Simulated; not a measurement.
# Calculated records

```json
{"subject": "The germanene bilayer (AB) between two gates", "lattice_ang": [[3.9576, 0.0, 0.0], [-1.9788, 3.4274, -0.0], [0.0, 0.0, 38.5554]], "atoms": [["Ge", 0.6667, 0.3333, 0.4461], ["Ge", 0.3333, 0.6667, 0.4651], ["Ge", 1.0, 1.0, 0.5349], ["Ge", 0.6667, 0.3333, 0.5539]], "method": "plane-wave DFT, PBEsol-D3(BJ), built-in PAW (and 2 further levels or steps)", "program": "unnamed code", "settings_of_one_run": "cutoff 420 eV, 72×72×1 k-mesh, Fermi-Dirac occupations, smearing width 0.02585 eV, 2 layers, stack germanene bilayer (AB), gates two, alike, added electrons 0, distance from the layer to a gate 5 Å", "cost": "10 runs, 29 min in all on 8 threads of Arm Neoverse V2, shared host (the runs of this entry)", "notes": "In doubt: warnings of the run leave room for a lower electronic state (in some of the runs), so energies may not be the lowest and differences between runs may mislead. The program’s warnings: xc potential rough in thin density. Spin-orbit coupling is left out.", "results": {"gap_with_uncharged_gates": "none", "gate_voltage_at_15x1e13_holes_per_cm2": "-5.28 V", "gate_voltage_at_15x1e13_electrons_per_cm2": "+4.98 V", "total_capacitance_near_11p5x1e13_holes_per_cm2": "4.57 µF/cm²"}}
```

[Logs are printed without paths, hosts, clocks, repeated set-up lines and the standing remarks that a program may print on its own settings, such as how far it seeks lower states.]

[Hosts, paths, dates, database ids (printed as entryN), source tags and the programs' standing remarks are cut or masked in the printed files.]

[Maps of the electrostatic potential energy from the program leave out the sawtooth potential of an applied field or a dipole correction, so their vacuum need not be flat; planar profiles and work functions include it.]
